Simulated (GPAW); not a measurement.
**Ballistic transport through a Cr chain with a Pd atom bridging one bond, cheap and dear**

How well does a Cr chain with a Pd atom bridging one bond conduct at low bias, and how far do basis and functional move the answer?

Main program and level: GPAW 26.7.0; GPAW LCAO, PAW setups; Landauer transmission from Green's functions with principal layers (ASE), zero bias.

**1. Set-up**

The cell holds 11 atoms: 10 Cr and 1 Pd. Its edges and angles: a = 9.000 Å, b = 9.000 Å, c = 24.200 Å, α = 90.0°, β = 90.0°, γ = 90.0°. Regions: left lead, 5 atoms (5 Cr); channel, 1 atom (1 Pd); right lead, 5 atoms (5 Cr). Vacuum lies along a and b. The structure is stacked along c, and the current runs across the ab planes.

**2. GPAW, dzp**

The script solves lead and junction separately, takes H and S in the orbital basis, and joins semi-infinite leads through their self-energies; the dzp basis is the working standard.

Contents of run.py:

```python
import json
import numpy as np
from ase import Atoms
from ase.transport.calculators import TransportCalculator
from gpaw import GPAW, FermiDirac
from gpaw.lcao.tools import get_lcao_hamiltonian
from scipy.linalg import eigh

# The junction with lead layers at both ends, along the third cell vector
device = Atoms(
    ['Cr', 'Cr', 'Cr', 'Cr', 'Cr', 'Pd', 'Cr', 'Cr', 'Cr', 'Cr', 'Cr'],
    positions=[
        [4.50000, 4.50000, 1.20000],
        [4.50000, 4.50000, 3.60000],
        [4.50000, 4.50000, 6.00000],
        [4.50000, 4.50000, 8.40000],
        [4.50000, 4.50000, 10.80000],
        [6.51909, 4.50000, 12.10000],
        [4.50000, 4.50000, 13.40000],
        [4.50000, 4.50000, 15.80000],
        [4.50000, 4.50000, 18.20000],
        [4.50000, 4.50000, 20.60000],
        [4.50000, 4.50000, 23.00000]],
    cell=[[9.0, 0.0, 0.0], [0.0, 9.0, 0.0], [0.0, 0.0, 24.2]],
    pbc=True,
    magmoms=[4.0, 4.0, 4.0, 4.0, 4.0, 0.0, 4.0, 4.0, 4.0, 4.0, 4.0])

# One principal layer of the lead: the first 3 atoms of the device
lead = Atoms(
    ['Cr', 'Cr', 'Cr'],
    positions=[
        [4.50000, 4.50000, 1.20000],
        [4.50000, 4.50000, 3.60000],
        [4.50000, 4.50000, 6.00000]],
    cell=[[9.0, 0.0, 0.0], [0.0, 9.0, 0.0], [0.0, 0.0, 7.2]],
    pbc=True,
    magmoms=[4.0, 4.0, 4.0])

settings = dict(mode='lcao', basis='dzp', xc='PBE', h=0.18,
                occupations=FermiDirac(0.1), maxiter=250,
                mixer=dict(beta=0.05, nmaxold=8, weight=100.0),
                convergence=dict(density=0.0001))
energies = np.arange(-3, 3 + 1e-9, 0.075)
eta = 0.0001
n1, n2 = 1, 1
# k and -k transmit alike, so half of the mesh across the current serves
mesh = [(i, j) for i in range(n1) for j in range(n2) if (i, j) <= (-i % n1, -j % n2)]
weights = np.array([1 if (i, j) == (-i % n1, -j % n2) else 2 for i, j in mesh]) / (n1 * n2)

# [... helper functions left out ...]
fermi_lead = ground_state(lead, (1, 1, 16), 'lead.txt')
fermi_device = ground_state(device, (1, 1, 3), 'device.txt')
# [... loop over the mesh left out, but for ...]
        # Shift the lead onto the potential of the device's first layer
        shift = ((H[:, 0, 0] - H0[:, 0, 0]) / S0[0, 0]).real.mean()
# [...]
kT = 8.617333e-5 * 77
bias = [0.1, 0.2, 0.5, 1.0, 1.5, 2.0]
# [... integrals and printing left out ...]
```

On the command line:

```sh
$ OMP_NUM_THREADS=1 OPENBLAS_NUM_THREADS=1 python run.py
```

The program printed:

```text
basis functions: device 177, principal layer 45
Fermi level: lead -1.7630 eV, device -1.8711 eV; lead shifted by 0.0354 eV
largest coupling past the next layer 4.63e-05 eV, largest misfit of the first layer 0.032 eV
  E-E_F (eV)   T up        T down      [channel counts left out]
    -3.000    1.7829e-02  -1.5677e-14
    -2.925    9.5693e-01  1.3488e-11
    -2.850    1.6743e+00  3.7266e-13
    -2.775    1.9250e+00  3.3171e-13
    -2.700    1.8601e+00  4.6546e-13
    -2.625    1.8269e+00  1.1541e-12
    -2.550    1.7533e+00  1.8189e-11
    -2.475    1.8355e+00  2.3848e-12
    -2.400    1.9974e+00  -3.1253e-13
    -2.325    1.9023e+00  7.5676e-05
    -2.250    1.8300e+00  4.4849e-03
    -2.175    1.7753e+00  3.6585e-02
    -2.100    1.7033e+00  1.6229e-01
    -2.025    1.5805e+00  4.7733e-01
    -1.950    1.4660e+00  8.6524e-01
    -1.875    1.5265e+00  9.9719e-01
[...]
2.475    9.9926e-01  4.2132e+00
     2.550    9.9699e-01  4.2447e+00
     2.625    9.8877e-01  4.2578e+00
     2.700    9.5943e-01  4.2205e+00
     2.775    8.1499e-01  4.0907e+00
     2.850    6.7110e-02  3.9362e+00
     2.925    8.8783e-01  3.4751e+00
     3.000    9.2722e-01  2.9646e+00
conductance at 77 K: 0.9873 G0 a cell; thermopower -0.07423 uV/K
current from the zero-bias T(E) at 0.1 V: 7.6939 uA
current from the zero-bias T(E) at 0.2 V: 15.525 uA
current from the zero-bias T(E) at 0.5 V: 39.346 uA
current from the zero-bias T(E) at 1.0 V: 86.867 uA
current from the zero-bias T(E) at 1.5 V: 137.17 uA
current from the zero-bias T(E) at 2.0 V: 195.9 uA
```

Elapsed: 2 min, on 1 thread of Arm Neoverse V2, shared host; peak memory 1.6 GiB.

Numbers from this step:

```
conductance                                    : 0.9873 G₀
largest coupling past the next principal layer : 4.63e-5 eV
largest misfit of the first principal layer    : 0.03221 eV
shift that aligns the lead                     : 0.03542 eV
basis functions of the junction                : 177
basis functions of a principal layer           : 45
transmission at the Fermi level, spin up       : 1.966
transmission at the Fermi level, spin down     : 0.002421
```

Each spin. Table of transmission, zone mean by energy, zero at the Fermi level:

```
energy (eV)  T, spin up  T, spin down
    -3.0000      0.0178             0
    -2.7750        1.93             0
    -2.4750        1.84       2.4e-12
    -2.4000        2.00             0
    -2.2500        1.83       0.00448
    -2.0250        1.58         0.477
    -1.7250        2.17         0.732
    -1.5000        3.03        0.0980
    -1.2750        3.01         0.780
    -1.1250        2.97         0.998
    -0.9750        2.91         0.939
    -0.7500        3.09         0.816
    -0.5250        1.61         0.676
    -0.3000        2.61         0.456
    -0.2250        2.01         0.348
     0.0000        1.97       0.00242
     0.2250       0.994         0.603
     0.5250       0.989          1.44
     0.7500       0.880          1.78
     0.9750      0.0717          1.74
     1.2750       0.887          1.75
     1.5000       0.952          2.11
     1.7250       0.975          2.60
     2.0250       0.990          2.97
     2.2500       0.997          4.06
     2.4000       0.999          4.13
     2.4750       0.999          4.21
     2.6250       0.989          4.26
     2.7750       0.815          4.09
     3.0000       0.927          2.96
```

Not self-consistent under bias; the bias window is split evenly. The current through one cell, from the zero-bias transmission by bias:

```
bias (V)  current through one cell, from the zero-bias transmission (μA)
   0.100                                                            7.69
   0.200                                                            15.5
   0.500                                                            39.3
   1.000                                                            86.9
   1.500                                                             137
   2.000                                                             196
```

Transmission of the three most open eigenchannels against energy, zero at the Fermi level:

```
energy (eV)  channel 1 up  channel 2 up  channel 3 up  channel 1 down  channel 2 down  channel 3 down
     -3.000        0.0178        1.9e-9       3.2e-12               0               0               0
     -2.475         0.759         0.506         0.359         2.3e-12               0               0
     -2.025         0.985         0.463         0.132           0.477               0               0
     -1.500         0.989         0.926         0.796          0.0980               0               0
     -0.975         0.998         0.996         0.915           0.939               0               0
     -0.525         0.978         0.621       0.00522           0.676               0               0
      0.000         0.977         0.949        0.0400         0.00242         1.7e-12               0
      0.525         0.989       1.0e-11       1.0e-12           0.989           0.321           0.124
      0.975        0.0717       2.4e-12             0           0.969           0.447           0.283
      1.500         0.952             0             0           0.964           0.813           0.268
      2.025         0.990             0             0           0.924           0.854           0.818
      2.475         0.999             0             0           0.998           0.997           0.880
      3.000         0.927             0             0           0.930           0.920           0.585
```

Site moment by atom:

```
atom  site moment (μB)
 Cr1              3.89
 Cr2              3.89
 Cr3              3.89
 Cr4              3.84
 Cr5              3.56
 Pd6              0.16
 Cr7              3.56
 Cr8              3.84
 Cr9              3.89
Cr10              3.89
Cr11              3.89
```

Couplings past the next layer reach 4.6e-5 eV, small enough to drop; the matrix elements of the cell's first layer differ from the bulk lead's by up to 0.032 eV. That layer keeps its own values in the calculation, and only beyond it is the lead taken as perfect. The Fermi levels of lead and junction count from different zeros of potential, one for each periodic cell; with both set to zero, the small remaining shift is what aligns them. By hand: G = 0.9873 × 77.48 μS = 76.5 μS, a resistance of 13.1 kΩ; at 0.1 V a linear junction would pass 7.65 μA, and the integral over the bias window gives 7.69 μA.

**3. GPAW, szp: basis = "szp(dzp)"**

One radial function a shell plus polarisation makes the matrices smaller; the question is what that costs.

Edit run.py of step 2 so:

```diff
@@ -38,3 +38,3 @@
 
-settings = dict(mode='lcao', basis='dzp', xc='PBE', h=0.18,
+settings = dict(mode='lcao', basis='szp(dzp)', xc='PBE', h=0.18,
                 occupations=FermiDirac(0.1), maxiter=250,
```

The program printed:

```text
basis functions: device 105, principal layer 27
Fermi level: lead -1.9574 eV, device -2.0502 eV; lead shifted by 0.0345 eV
largest coupling past the next layer 4.64e-05 eV, largest misfit of the first layer 0.039 eV
  E-E_F (eV)   T up        T down      [channel counts left out]
    -3.000    9.8875e-01  6.4732e-15
    -2.925    8.3337e-01  1.7944e-12
    -2.850    1.4887e+00  3.3863e-14
    -2.775    1.6106e+00  2.8805e-14
    -2.700    1.5506e+00  5.6043e-14
    -2.625    1.5411e+00  1.1463e-12
    -2.550    1.5024e+00  3.3733e-14
    -2.475    1.0707e+00  3.4857e-14
    -2.400    1.6111e+00  1.2000e-12
    -2.325    1.5656e+00  1.6017e-10
    -2.250    1.5196e+00  1.2836e-02
    -2.175    1.4934e+00  1.1475e-01
    -2.100    1.4524e+00  4.4877e-01
    -2.025    1.3808e+00  9.0552e-01
    -1.950    1.4650e+00  9.7414e-01
    -1.875    1.7000e+00  7.9421e-01
[...]
2.475    9.8668e-01  4.0702e+00
     2.550    9.8844e-01  4.2143e+00
     2.625    9.8999e-01  4.3591e+00
     2.700    9.9133e-01  4.5283e+00
     2.775    9.9245e-01  4.6163e+00
     2.850    9.9331e-01  4.4136e+00
     2.925    9.9380e-01  3.7662e+00
     3.000    9.9370e-01  3.2282e+00
conductance at 77 K: 1.0345 G0 a cell; thermopower 1.092 uV/K
current from the zero-bias T(E) at 0.1 V: 8.0165 uA
current from the zero-bias T(E) at 0.2 V: 16.011 uA
current from the zero-bias T(E) at 0.5 V: 38.977 uA
current from the zero-bias T(E) at 1.0 V: 86.565 uA
current from the zero-bias T(E) at 1.5 V: 136.15 uA
current from the zero-bias T(E) at 2.0 V: 201.16 uA
```

It took 90 s on 1 thread; peak memory 1.6 GiB.

This step gave:

* conductance: 1.035 G₀
* largest coupling past the next principal layer: 4.64e-5 eV
* largest misfit of the first principal layer: 0.03950 eV
* shift that aligns the lead: 0.03445 eV
* basis functions of the junction: 105
* basis functions of a principal layer: 27
* transmission at the Fermi level, spin up: 2.030
* transmission at the Fermi level, spin down: 0.03925

Each spin. Table of transmission, zone mean by energy, zero at the Fermi level:

```
energy (eV)  T, spin up  T, spin down
    -3.0000       0.989             0
    -2.7750        1.61             0
    -2.4750        1.07             0
    -2.2500        1.52        0.0128
    -2.0250        1.38         0.906
    -1.7250        2.44         0.347
    -1.5000        3.01         0.280
    -1.2750        2.96         0.995
    -0.9750        2.95         0.913
    -0.8250        3.12         0.853
    -0.7500        2.59         0.823
    -0.5250        2.21         0.713
    -0.3750        2.57         0.604
    -0.2250        1.89         0.432
     0.0000        2.03        0.0393
     0.2250       0.986         0.467
     0.5250       0.997          1.10
     0.7500       0.978          1.85
     0.9750       0.790          2.03
     1.2750       0.597          1.95
     1.5000       0.884          2.01
     1.7250       0.942          2.20
     2.0250       0.970          2.47
     2.2500       0.980          4.14
     2.4750       0.987          4.07
     2.7750       0.992          4.62
     3.0000       0.994          3.23
```

Not self-consistent under bias; the bias window is split evenly. Table of current through one cell, from the zero-bias transmission by bias:

```
bias (V)  current through one cell, from the zero-bias transmission (μA)
   0.100                                                            8.02
   0.200                                                            16.0
   0.500                                                            39.0
   1.000                                                            86.6
   1.500                                                             136
   2.000                                                             201
```

The transmission of the three most open eigenchannels by energy, zero at the Fermi level:

```
energy (eV)  channel 1 up  channel 2 up  channel 3 up  channel 1 down  channel 2 down  channel 3 down
      -3.00         0.989       2.4e-11       7.5e-12               0               0               0
      -2.77         0.961         0.590        0.0602               0               0               0
      -2.55         0.998         0.360         0.145               0               0               0
      -2.25         0.963         0.355         0.173          0.0128               0               0
      -2.02         0.994         0.363        0.0127           0.906               0               0
      -1.80         0.998         0.492         0.312           0.576               0               0
      -1.57         0.982         0.964         0.784         0.00304               0               0
      -1.35         0.983         0.977         0.859           0.934               0               0
      -1.05         0.997         0.984         0.930           0.942               0               0
      -0.82         0.998         0.954         0.900           0.853               0               0
      -0.60         0.983         0.468        0.0922           0.754               0               0
      -0.38         0.977         0.799         0.690           0.604               0               0
      -0.15         0.974         0.910        0.0214           0.312               0               0
       0.00         0.981         0.919         0.129          0.0393               0               0
       0.15         0.988         0.531        0.0998           0.171               0               0
       0.38         0.998       2.4e-10       2.3e-11           0.906         7.7e-11         2.1e-11
       0.60         0.994       1.1e-12             0           0.998           0.267           0.173
       0.82         0.956             0             0           0.991           0.521           0.410
       1.05         0.476             0             0           0.985           0.494           0.442
       1.35         0.759             0             0           0.981           0.656           0.170
       1.57         0.911             0             0           0.974           0.792           0.272
       1.80         0.951             0             0           0.969           0.924           0.373
       2.02         0.970             0             0           0.968           0.628           0.621
       2.25         0.980             0             0           0.983           0.931           0.893
       2.55         0.988             0             0           0.993           0.985           0.880
       2.77         0.992             0             0           0.998           0.989           0.945
       3.00         0.994             0             0           0.999           0.773           0.614
```

Site moment by atom:

```
atom  site moment (μB)
 Cr1              3.90
 Cr2              3.90
 Cr3              3.90
 Cr4              3.85
 Cr5              3.59
 Pd6              0.17
 Cr7              3.59
 Cr8              3.85
 Cr9              3.90
Cr10              3.90
Cr11              3.90
```

The conductance, 1.03 G₀, lies 4.8 % above that of the dzp run.

**4. Minimal basis**

The minimal basis is the cheapest rung: no second zeta and no polarisation.

Edit run.py of step 3 so:

```diff
@@ -38,3 +38,3 @@
 
-settings = dict(mode='lcao', basis='szp(dzp)', xc='PBE', h=0.18,
+settings = dict(mode='lcao', basis='sz(dzp)', xc='PBE', h=0.18,
                 occupations=FermiDirac(0.1), maxiter=250,
```

The program printed:

```text
basis functions: device 72, principal layer 18
Fermi level: lead -1.8834 eV, device -1.9890 eV; lead shifted by 0.0341 eV
largest coupling past the next layer 4.62e-05 eV, largest misfit of the first layer 0.046 eV
  E-E_F (eV)   T up        T down      [channel counts left out]
    -3.000    7.2042e-01  2.4745e-13
    -2.925    9.2150e-01  5.7416e-13
    -2.850    1.8149e+00  2.3143e-13
[...]
2.925    9.9777e-01  3.6193e+00
     3.000    9.9813e-01  3.2341e+00
conductance at 77 K: 1.036 G0 a cell; thermopower -1.536 uV/K
current from the zero-bias T(E) at 0.1 V: 8.0935 uA
current from the zero-bias T(E) at 0.2 V: 16.339 uA
current from the zero-bias T(E) at 0.5 V: 40.602 uA
current from the zero-bias T(E) at 1.0 V: 88.434 uA
current from the zero-bias T(E) at 1.5 V: 140.51 uA
current from the zero-bias T(E) at 2.0 V: 207.51 uA
```

Run time: 68 s. Hardware: 1 thread; peak memory 1.5 GiB.

This step gave:

```yaml
conductance: 1.036 G₀
thermopower: -1.536 μV/K
largest_coupling_past_the_next_principal_layer: 4.62e-5 eV
largest_misfit_of_the_first_principal_layer: 0.04591 eV
shift_that_aligns_the_lead: 0.03413 eV
basis_functions_of_the_junction: 72
basis_functions_of_a_principal_layer: 18
transmission_at_the_fermi_level_spin_up: 2.021
transmission_at_the_fermi_level_spin_down: 0.04158
```

Each spin. The transmission, zone mean by energy, zero at the Fermi level:

```
energy (eV)  T, spin up  T, spin down
      -3.00       0.720             0
      -2.85        1.81             0
      -2.77        1.69             0
      -2.55        1.55       2.8e-12
      -2.48        1.87             0
      -2.40        1.87        1.4e-4
      -2.17        1.62         0.155
      -1.95        1.54         0.996
      -1.73        2.46         0.637
      -1.57        2.97         0.112
      -1.35        3.04         0.866
      -1.12        2.96         0.983
      -0.90        2.93         0.898
      -0.75        3.18         0.834
      -0.53        2.16         0.709
      -0.38        2.52         0.572
      -0.30        2.37         0.470
      -0.07        1.99        0.0224
       0.00        2.02        0.0416
       0.07        1.96         0.306
       0.30       0.955         0.950
       0.53       0.996          1.38
       0.75       0.985          2.01
       0.90       0.957          2.13
       1.12       0.705          2.02
       1.35       0.360          1.97
       1.57       0.877          2.07
       1.73       0.938          2.24
       1.95       0.970          1.91
       2.17       0.984          3.96
       2.40       0.991          4.14
       2.55       0.994          4.42
       2.77       0.997          4.75
       3.00       0.998          3.23
```

The conductance, 1.04 G₀, lies 4.9 % above that of the dzp run.

(Part 1 of 2 ends here.)

[Logs are printed without paths, hosts, clocks, repeated set-up lines and the standing remarks that a program may print on its own settings, such as how far it seeks lower states.]

[Hosts, paths, dates, database ids (printed as entryN), source tags and the programs' standing remarks are cut or masked in the printed files.]
